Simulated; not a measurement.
# 5-layer 1T-HfS2 (AA) in a perpendicular field

Wanted: the out-of-plane response of the 5-layer 1T-HfS2 (AA). A positive field points along +c.

Calculated with an electronic-structure code; plane-wave DFT, PBE-D3(BJ), built-in PAW.

### Step 1. Set-up

The cell holds 15 atoms: 10 S and 5 Hf. Cell: a = 3.640 Å, b = 3.640 Å, c = 87.161 Å, α = 90.0°, β = 90.0°, γ = 120.0°. Regions: layer 1: 1T-HfS2, 3 atoms (2 S and 1 Hf); layer 2: 1T-HfS2, 3 atoms (2 S and 1 Hf); layer 3: 1T-HfS2, 3 atoms (2 S and 1 Hf); layer 4: 1T-HfS2, 3 atoms (2 S and 1 Hf); layer 5: 1T-HfS2, 3 atoms (2 S and 1 Hf). Vacuum lies along c.

### Step 2. Relaxation

The starting cell is a guess, so the in-plane lattice and the atoms are relaxed first, with the slab cut off from its images along the normal.

input.yaml reads:

```yaml
crystal:
  lattice:
    - [3.64, 0.0, 0.0]
    - [-1.82, 3.1523324698, 0.0]
    - [0.0, 0.0, 87.1607959533]
  atoms:
    - { symbol: S, position: [0.6666666667, 0.3333333333, 0.3390285699] }
    - { symbol: Hf, position: [0.0, 0.0, 0.3574551982] }
    - { symbol: S, position: [0.3333333333, 0.6666666667, 0.3758818266] }
    - { symbol: S, position: [0.6666666667, 0.3333333333, 0.4103009708] }
    - { symbol: Hf, position: [0.0, 0.0, 0.4287275991] }
    - { symbol: S, position: [0.3333333333, 0.6666666667, 0.4471542275] }
    - { symbol: S, position: [0.6666666667, 0.3333333333, 0.4815733716] }
    - { symbol: Hf, position: [0.0, 0.0, 0.5] }
    - { symbol: S, position: [0.3333333333, 0.6666666667, 0.5184266284] }
    - { symbol: S, position: [0.6666666667, 0.3333333333, 0.5528457725] }
    - { symbol: Hf, position: [0.0, 0.0, 0.5712724009] }
    - { symbol: S, position: [0.3333333333, 0.6666666667, 0.5896990292] }
    - { symbol: S, position: [0.6666666667, 0.3333333333, 0.6241181734] }
    - { symbol: Hf, position: [0.0, 0.0, 0.6425448018] }
    - { symbol: S, position: [0.3333333333, 0.6666666667, 0.6609714301] }
  periodic: [true, true, false]
kpoints:
  mp_grid: { grid: [12, 12, 1] }
hamiltonian:
  xc: pbe
  dispersion: d3bj
scf:
  occupations: { method: fermi_dirac, width: 0.05 }
  convergence: { dr2_threshold: 1.0e-09 }
relax:
  f_tol: 0.004
  max_steps: 90
  cell: {}
output:
  write_potential: true
  write_density: true
  volumetric_format: npy
```

Launch:

```console
dft run input.yaml --threads 4 --pin off --max-ram 12288MiB --backend cpu --events-out ev --progress --plain --runs-dir out
```

Numbers of over 12 decimals in the logs are rounded to 6 here.

The program printed:

```text
Warning: relax.cell: scf.convergence.dr2_threshold = 1e-9 eV is looser than the 1.03546524513e-10 eV advised for a relaxation that steers and ends on the stress (1e-10 eV for each atom of the cell: 15, times the square of relax.cell.stress_2d_tol = 0.05 N/m over 38.1 Å (the atoms' height at the walk's start and 5 Å past either face), 1.314e-2 GPa, over a crystal's default 0.05). What an SCF threshold leaves in a stress goes as its square root, and in the free energy as the threshold itself, and one threshold admits the most on a small cell: [figures from the program's tests cut] Set scf.convergence.dr2_threshold to 1.03546524513e-10 eV or tighter. [rest of the remark cut]
Engine: dft, aarch64-unknown-linux-gnu
Pseudopotentials: kind: paw
Pseudopotential: S, paw, valence charge 6, recommended cutoff 420 eV (normal), S.paw
Pseudopotential: Hf, paw, valence charge 26, recommended cutoff 420 eV (normal), Hf.paw
Functional definition: PBE
  parameter kappa = 0.804
  parameter beta = 0.066725
  exchange = pbe_x(kappa = kappa, mu = beta*pi^2/3)
  correlation = pbe_c(beta = beta)
Crystal: 15 atoms, lattice volume = 1000.126 Å³
Basis set: ecut = 420 eV, 19215 PW (Γ), exchange–correlation on 50×50×1200 points (8 copies of the dense FFT grid, shifted against one another)
Bands: 114, of which v1, the nominal top of the filled ones, is band 95 counted from 1 (94 counted from 0)
Symmetry: 12 space group operations
Space group: P-3m1 (ITA 164), of the structure as read, at distance tolerance 1.0e-4 Å
k-points: 19 of 144
Non-local potential: S, projectors of the file, l = 0: 2, l = 1: 2, l = 2: 2
Non-local potential: Hf, projectors of the file, l = 0: 3, l = 1: 2, l = 2: 2, l = 3: 3
PAW form: soft (Blöchl's): semilocal exchange-correlation on the pseudo side does not see the compensation charge
PAW one-centre angular grid: S, 110 points (default); XC on 64 Gauss nodes
PAW one-centre angular grid: Hf, 590 points (default); XC on 64 Gauss nodes
Initial density: superposition of atomic densities (neutral atoms: chi_scale 0, normalization atom), corrected by the library's trained network
Initial wavefunctions: pseudopotential atomic-orbital guess
Functional: x = pbe(κ = 0.804, μ = 0.219515), c = pbe(β = 0.066725)
SCF iter   1: F=—  HF=-87653.962787 eV  |F-HF|=—  |Δ(HF+E_count)|=         —  Δρ=8.34e-4  dr2=9.85e-3  ethr=1.77e-3  ⟨swp⟩=9.9  Hψ=11661  notcnv=0  defer=28
preconditioner: auto → Resta (q_TF=auto, 2.069 Å⁻¹)  ε∞=2.6  [insulator: Δε(μ)=0.713 eV  Ē_g=11.434 eV  σ=0.050 eV  W_gap=1.00  n_scr=146 (ndim 8)  ℏωp=14.4 eV  f_vac=0.643  D(μ)=0.00/eV (n_scr^D=0)  ε∞_Penn≈2.6  vacuum switching on, ρ_ref=9.5e-3 e/Å³]
SCF iter   2: F=—  HF=-87653.962467 eV  |F-HF|=—  |Δ(HF+E_count)|=   3.20e-4  Δρ=4.76e-4  dr2=5.85e-3  ethr=5.19e-6  ⟨swp⟩=4.1  Hψ=7134  notcnv=0  defer=85
SCF iter   3: F=—  HF=-87653.962634 eV  |F-HF|=—  |Δ(HF+E_count)|=   1.67e-4  Δρ=3.10e-4  dr2=1.65e-3  ethr=3.08e-6  ⟨swp⟩=2.3  Hψ=2552  notcnv=0  defer=85
SCF iter   4: F=—  HF=-87653.963149 eV  |F-HF|=—  |Δ(HF+E_count)|=   5.15e-4  Δρ=1.73e-4  dr2=3.73e-4  ethr=8.67e-7  ⟨swp⟩=2.9  Hψ=3236  notcnv=0  defer=85
SCF iter   5: F=—  HF=-87653.963363 eV  |F-HF|=—  |Δ(HF+E_count)|=   2.15e-4  Δρ=5.00e-5  dr2=2.95e-5  ethr=1.96e-7  ⟨swp⟩=3.2  Hψ=3624  notcnv=0  defer=85
SCF iter   6: F=—  HF=-87653.963387 eV  |F-HF|=—  |Δ(HF+E_count)|=   2.36e-5  Δρ=2.28e-5  dr2=1.44e-5  ethr=1.55e-8  ⟨swp⟩=3.0  Hψ=4489  notcnv=0  defer=85
SCF iter   7: F=—  HF=-87653.963555 eV  |F-HF|=—  |Δ(HF+E_count)|=   1.68e-4  Δρ=1.27e-5  dr2=1.71e-6  ethr=7.58e-9  ⟨swp⟩=2.6  Hψ=3226  notcnv=0  defer=86
SCF iter   8: F=—  HF=-87653.963556 eV  |F-HF|=—  |Δ(HF+E_count)|=   1.23e-6  Δρ=4.48e-6  dr2=1.94e-7  ethr=9.00e-10  ⟨swp⟩=3.0  Hψ=4712  notcnv=0  defer=86
SCF iter   9: F=—  HF=-87653.963556 eV  |F-HF|=—  |Δ(HF+E_count)|=   4.15e-8  Δρ=2.05e-6  dr2=4.06e-8  ethr=1.02e-10  ⟨swp⟩=2.9  Hψ=4715  notcnv=0  defer=86
SCF iter  10: F=—  HF=-87653.963556 eV  |F-HF|=—  |Δ(HF+E_count)|=   3.97e-8  Δρ=6.39e-7  dr2=4.85e-9  ethr=2.14e-11  ⟨swp⟩=2.9  Hψ=4985  notcnv=0  defer=86
SCF iter  11: F=—  HF=-87653.963556 eV  |F-HF|=—  |Δ(HF+E_count)|=   1.76e-8  Δρ=4.89e-7  dr2=6.80e-9  ethr=1.00e-12  ⟨swp⟩=11.8  Hψ=18299  notcnv=0
SCF iter  12: F=-87653.963556 eV  HF=-87653.963556 eV  |F-HF|=2.91e-11  |Δ(HF+E_count)|=  7.57e-10  Δρ=8.02e-8  dr2=1.68e-10  ethr=1.00e-12  ⟨swp⟩=8.1  Hψ=16140  notcnv=0
SCF 1 converged in 12 iterations: F = -87653.963556 eV  dr2 = 1.68e-10
  greatest PAW one-centre occupation: 0.999 electrons in one spin orbital (limit 2), on the Hf atom at site 13 (counted from 0), in its partial waves of l = 0
relax step   1: F+E_penalty+E_count = -87653.96355584 eV  Δ(F+E_penalty+E_count) = +0.000e0 eV  max|allowed force component| = 1.752e0 eV/Å  Δτ_max = 0.0000 Å  P = -21.282 N/m  Ω = 1000.126 Å³  fix = [c, alpha, beta]  reactions: c -0.000 N/m  (12 SCF iters, accepted)
Crystal: 15 atoms, lattice volume = 978.601 Å³
Basis set: ecut = 420 eV, 18855 PW (Γ), exchange–correlation on 50×50×1200 points (8 copies of the dense FFT grid, shifted against one another)
Initial density: handed on by an earlier stage of this run
Initial wavefunctions: those handed on with the density
iter 1 solved again at ethr=8.26e-4 eV; its pass at ethr=3.10e-3 eV (dr2=1.57e0 eV) is discarded
SCF iter   1: F=—  HF=-87655.654145 eV  |F-HF|=—  |Δ(HF+E_count)|=         —  Δρ=6.89e-3  dr2=1.83e0  ethr=8.26e-4  ⟨swp⟩=4.1  Hψ=12262  notcnv=0  defer=6
eigensolver tolerance schedule calibrated: the retry pair's looser diagonalisation under-reported the residual by θ = 0.14 (0.25/decade); ethr = c·dr2/N_el runs at the constant in force after the calibration composes with the one it found (an armed cap, an earlier calibration), c = 1.6e-2
preconditioner: auto → Resta (q_TF=auto, 2.076 Å⁻¹)  ε∞=2.6  [insulator: Δε(μ)=1.061 eV  Ē_g=11.675 eV  σ=0.050 eV  W_gap=1.00  n_scr=134 (ndim 8)  ℏωp=14.5 eV  f_vac=0.649  D(μ)=0.00/eV (n_scr^D=0)  ε∞_Penn≈2.6  vacuum switching on, ρ_ref=9.9e-3 e/Å³]
SCF iter   2: F=—  HF=-87655.270850 eV  |F-HF|=—  |Δ(HF+E_count)|=   3.83e-1  Δρ=2.73e-3  dr2=1.08e-1  ethr=1.54e-4  ⟨swp⟩=6.2  Hψ=6581  notcnv=0  defer=6
SCF iter   3: F=—  HF=-87655.240483 eV  |F-HF|=—  |Δ(HF+E_count)|=   3.04e-2  Δρ=1.21e-3  dr2=1.73e-2  ethr=9.03e-6  ⟨swp⟩=3.7  Hψ=5907  notcnv=0  defer=29
SCF iter   4: F=—  HF=-87655.237672 eV  |F-HF|=—  |Δ(HF+E_count)|=   2.81e-3  Δρ=5.03e-4  dr2=3.16e-3  ethr=1.45e-6  ⟨swp⟩=3.1  Hψ=5024  notcnv=0  defer=29
[...]
relax step   8: F+E_penalty+E_count = -87655.52205315 eV  Δ(F+E_penalty+E_count) = -1.157e-3 eV  max|allowed force component| = 1.303e-2 eV/Å  Δτ_max = 0.0672 Å  P = -0.112 N/m  Ω = 983.242 Å³  energy of the carried Pulay correction = +7.150e-4 eV  fix = [c, alpha, beta]  reactions: c -0.000 N/m  (11 SCF iters, accepted)
relax step   9: F+E_penalty+E_count = -87655.52256342 eV  Δ(F+E_penalty+E_count) = -5.103e-4 eV  max|allowed force component| = 3.053e-3 eV/Å  Δτ_max = 0.0351 Å  P = +0.043 N/m  Ω = 982.460 Å³  energy of the carried Pulay correction = +7.484e-4 eV  fix = [c, alpha, beta]  reactions: c +0.000 N/m  (10 SCF iters, accepted)
relax step  10: F+E_penalty+E_count = -87655.52265455 eV  Δ(F+E_penalty+E_count) = -9.113e-5 eV  max|allowed force component| = 2.548e-3 eV/Å  Δτ_max = 0.0245 Å  P = +0.054 N/m  Ω = 982.503 Å³  energy of the carried Pulay correction = +7.466e-4 eV  fix = [c, alpha, beta]  reactions: c +0.000 N/m  (10 SCF iters, accepted)
relax step  11: F+E_penalty+E_count = -87655.52265169 eV  Δ(F+E_penalty+E_count) = +2.865e-6 eV  max|allowed force component| = 1.287e-3 eV/Å  Δτ_max = 0.0041 Å  P = -0.026 N/m  Ω = 982.805 Å³  energy of the carried Pulay correction = +7.337e-4 eV  fix = [c, alpha, beta]  reactions: c -0.000 N/m  (9 SCF iters, accepted)
Initial wavefunctions: pseudopotential atomic-orbital guess (no wavefunctions were taken with the density)
iter 1 solved again at ethr=1.24e-7 eV; its pass at ethr=3.10e-3 eV (dr2=2.35e-4 eV) is discarded
SCF iter   1: F=—  HF=-87655.521754 eV  |F-HF|=—  |Δ(HF+E_count)|=         —  Δρ=9.18e-6  dr2=1.37e-7  ethr=1.24e-7  ⟨swp⟩=7.3  Hψ=24151  notcnv=0
preconditioner: auto → Resta (q_TF=auto, 2.075 Å⁻¹)  ε∞=2.6  [insulator: Δε(μ)=1.009 eV  Ē_g=11.637 eV  σ=0.050 eV  W_gap=1.00  n_scr=146 (ndim 8)  ℏωp=14.5 eV  f_vac=0.665  D(μ)=0.00/eV (n_scr^D=0)  ε∞_Penn≈2.6  vacuum switching on, ρ_ref=9.8e-3 e/Å³]
SCF iter   2: F=—  HF=-87655.521850 eV  |F-HF|=—  |Δ(HF+E_count)|=   9.58e-5  Δρ=6.13e-6  dr2=1.60e-7  ethr=7.22e-11  ⟨swp⟩=5.1  Hψ=8299  notcnv=0
SCF iter   3: F=—  HF=-87655.521850 eV  |F-HF|=—  |Δ(HF+E_count)|=   1.53e-8  Δρ=3.08e-6  dr2=2.57e-8  ethr=7.22e-11  ⟨swp⟩=2.1  Hψ=3862  notcnv=0
SCF iter   4: F=—  HF=-87655.521850 eV  |F-HF|=—  |Δ(HF+E_count)|=   2.51e-8  Δρ=1.17e-6  dr2=1.11e-8  ethr=1.36e-11  ⟨swp⟩=3.0  Hψ=4984  notcnv=0
SCF iter   5: F=-87655.521850 eV  HF=-87655.521850 eV  |F-HF|=3.96e-9  |Δ(HF+E_count)|=   2.07e-9  Δρ=2.90e-7  dr2=3.43e-10  ethr=1.00e-12  ⟨swp⟩=18.0  Hψ=22498  notcnv=0
SCF 12 converged in 5 iterations: F = -87655.521850 eV  dr2 = 3.43e-10
relax step  12: F+E_penalty+E_count = -87655.52185021 eV  Δ(F+E_penalty+E_count) = +8.015e-4 eV  max|allowed force component| = 1.373e-3 eV/Å  Δτ_max = 0.0000 Å  P = -0.021 N/m  Ω = 982.805 Å³  fix = [c, alpha, beta]  reactions: c -0.000 N/m  stress off target by 2.05e-2 N/m on what of the cell is left free  SCF on the basis re-selected at this cell (its energy is not comparable with the rows above)  (5 SCF iters)
basis re-selected at this cell: Δ(F+E_penalty+E_count) = +8.015e-4 eV, ΔP = +0.006 N/m vs the last step (what re-selecting the basis moved, of the pressure what is left beyond the Pulay correction that the steps carried, after the strain that the cell walked since its last selection, with what the two solves' SCF thresholds leave and, on support functions, any second-order correction that the steps lacked; it is no m [...]
WARN: The output density's exchange-correlation potential varies sharply where the density is thin. Do not read a vacuum level from v_tot or v_xc, or from such a field of the output density. On a cell that repeats whose density bears no net charge and no dipole along the vacuum's axis use v_es (v_loc + v_h of the components); under efield.dipole_correction with no amplitude use v_es + v_field, which holds any externa [...]
SCF converged after 5 iterations
Free energy (F): -87655.521850 eV
Harris-Foulkes:  -87655.521850 eV  (|F-HF|=3.96e-9)
Internal energy: -87655.521843 eV  (E = F + TS)
E sigma→0 (E₀):  -87655.521847 eV
Entropy (-TS):   -0.000007 eV (-0.000 meV/atom)
Fermi energy:    -5.740254 eV
--- Per-component energies (eV) ---
  E_band       = -3950.202946
  E_kinetic    = 3174.607325
  E_local      = -3604243.721188  (includes V_loc(G=0)·N_el)
  E_nonlocal   = -5933.927561
  E_hartree    = 1799091.708187
  E_xc         = -2471.607067
  E_vxc        = -2205.474273  (∫ρ·V_xc dr)
  E_paw        = -40637.500266  (= ΣΔE_a)
  E_vpaw       = 7074.896062  (= ΣTr[D̂ρ^β])
  E_aug_tail   = 0.000009  (compensation charges beyond the density's cutoff)
  E_ewald      = 1763369.667970
  E_disp       = -4.749252  (pairwise vdW)
  E_smearing   = -0.000007  (= −TS)
  E_closure    = 0.000000  (closes the sum)
  Σ components = -87655.521850   (vs F -87655.521850, Δ=0.00e0)
--- Forces (eV/Å), atoms counted from 1 ---
  atom   1  S      0.00000000     0.00000000    -0.00017069
  atom   2  Hf    -0.00000000    -0.00000000    -0.00014509
  atom   3  S      0.00000000    -0.00000000     0.00021197
  atom   4  S      0.00000000     0.00000000    -0.00074650
  atom   5  Hf    -0.00000000    -0.00000000     0.00012899
  atom   6  S      0.00000000    -0.00000000     0.00092567
  atom   7  S      0.00000000     0.00000000    -0.00137283
  atom   8  Hf    -0.00000000    -0.00000000     0.00000000
  atom   9  S      0.00000000    -0.00000000     0.00137283
  atom  10  S      0.00000000     0.00000000    -0.00092567
  atom  11  Hf     0.00000000     0.00000000    -0.00012899
  atom  12  S      0.00000000    -0.00000000     0.00074650
  atom  13  S     -0.00000000     0.00000000    -0.00021197
  atom  14  Hf    -0.00000000     0.00000000     0.00014509
  atom  15  S     -0.00000000    -0.00000000     0.00017069
  max |Σ_I F_I| component: 1.85e-17 eV/Å
--- 2D stress c σ (N/m, compression-positive) ---
       -0.020515       0.000000       0.000000
        0.000000      -0.020515       0.000000
        0.000000       0.000000      -0.000000
  P = ½ c Tr σ = -0.0205 N/m
--- Band table (eV; the first three rows and the last of 19) ---
  k-point 0: bands = [... 91 lower, -6.3226, -6.3026, -6.3026, -6.2733, -4.3200, -4.3200, -4.3049, -4.3049, ... 15 higher]
  k-point 1: bands = [... 91 lower, -6.5410, -6.5190, -6.4930, -6.2501, -4.3038, -4.2851, -4.2635, -4.2472, ... 15 higher]
  k-point 2: bands = [... 91 lower, -6.8645, -6.7921, -6.5391, -6.3496, -4.4651, -4.4475, -4.4330, -4.4251, ... 15 higher]
  k-point 18: bands = [... 91 lower, -8.1014, -8.1014, -8.0385, -7.9306, -3.6189, -3.5688, -3.5090, -3.4582, ... 15 higher]
  the weakly bound empty levels are not read free of the cell's end (no_gap_told)
--- Relaxed structure (11 steps of the walk, 11 accepted, 1 SCFs on fresh bases) ---
  F+E_penalty+E_count = -87655.52185021 eV   max|allowed force component| = 1.373e-3 eV/Å   (the final SCF, on the basis selected at the relaxed cell)
  cell:  # Å, volume = 982.8051 Å³
    - [3.608343, 0, 0]
    - [-1.804171, 3.124917, 0]
    - [0, 0, 87.1607959533]
  atoms:
    - { symbol: S, position: [0.666667, 0.333333, 0.350773] }
    - { symbol: Hf, position: [-1.783341362441767e-17, 0, 0.367517] }
    - { symbol: S, position: [0.333333, 0.666667, 0.384224] }
    - { symbol: S, position: [0.666667, 0.333333, 0.417117] }
    - { symbol: Hf, position: [-9.016858865114284e-18, 0, 0.433815] }
    - { symbol: S, position: [0.333333, 0.666667, 0.450512] }
    - { symbol: S, position: [0.666667, 0.333333, 0.483304] }
    - { symbol: Hf, position: [0, 0, 0.500000] }
    - { symbol: S, position: [0.333333, 0.666667, 0.516696] }
    - { symbol: S, position: [0.666667, 0.333333, 0.549488] }
    - { symbol: Hf, position: [9.016858865114278e-18, 0, 0.566185] }
    - { symbol: S, position: [0.333333, 0.666667, 0.582883] }
    - { symbol: S, position: [0.666667, 0.333333, 0.615776] }
    - { symbol: Hf, position: [1.783341362441768e-17, 0, 0.632483] }
    - { symbol: S, position: [0.333333, 0.666667, 0.649227] }
```

Run time: 11 min. Hardware: 4 threads of Arm Neoverse V1, shared host; peak memory 3.5 GiB.

The steps of the relaxation:

```csv
step,energy less that of the first step (eV),largest force component (eV/Å),volume (Å³)
1,0.0000,1.7524,1000.13
2,-1.2737,0.6724,978.60
3,-1.4578,0.0907,984.84
4,-1.4941,0.0593,980.33
5,-1.5316,0.0403,980.00
6,-1.5527,0.0164,981.75
7,-1.5573,0.0300,982.26
8,-1.5585,0.0130,983.24
9,-1.5590,0.0031,982.46
10,-1.5591,0.0025,982.50
11,-1.5591,0.0013,982.81
12*,-1.5583,0.0014,982.81
```

Relaxation steps marked * repeat the geometry before them on a plane-wave basis chosen anew for their cell, so energy and pressure can jump there.

Forces are held to the 12 operations that the run works with; a distortion that breaks them can't arise in this run.

```
cell as run  before  after  change
      a (Å)   3.640  3.608  -0.9 %
      b (Å)   3.640  3.608  -0.9 %
```

The atoms that moved most (Å, along periodic axes as changes of fractional coordinates times the final cell, across vacuum about the mean position):

```csv
atom,dx,dy,dz,length
S1,0.000,0.000,1.024,1.024
S15,0.000,0.000,-1.024,1.024
Hf14,0.000,0.000,-0.877,0.877
Hf2,0.000,0.000,0.877,0.877
S13,0.000,0.000,-0.727,0.727
S3,0.000,0.000,0.727,0.727
S12,0.000,0.000,-0.594,0.594
S4,0.000,0.000,0.594,0.594
```

The lattice constant a goes from 3.640 to 3.608 Å.

[end of part 1 of 4]

[Logs are printed without paths, hosts, clocks, repeated set-up lines and the standing remarks that a program may print on its own settings, such as how far it seeks lower states.]

[Hosts, paths, dates, database ids (printed as entryN), source tags and the programs' standing remarks are cut or masked in the printed files.]

[Maps of the electrostatic potential energy from the program leave out the sawtooth potential of an applied field or a dipole correction, so their vacuum need not be flat; planar profiles and work functions include it.]
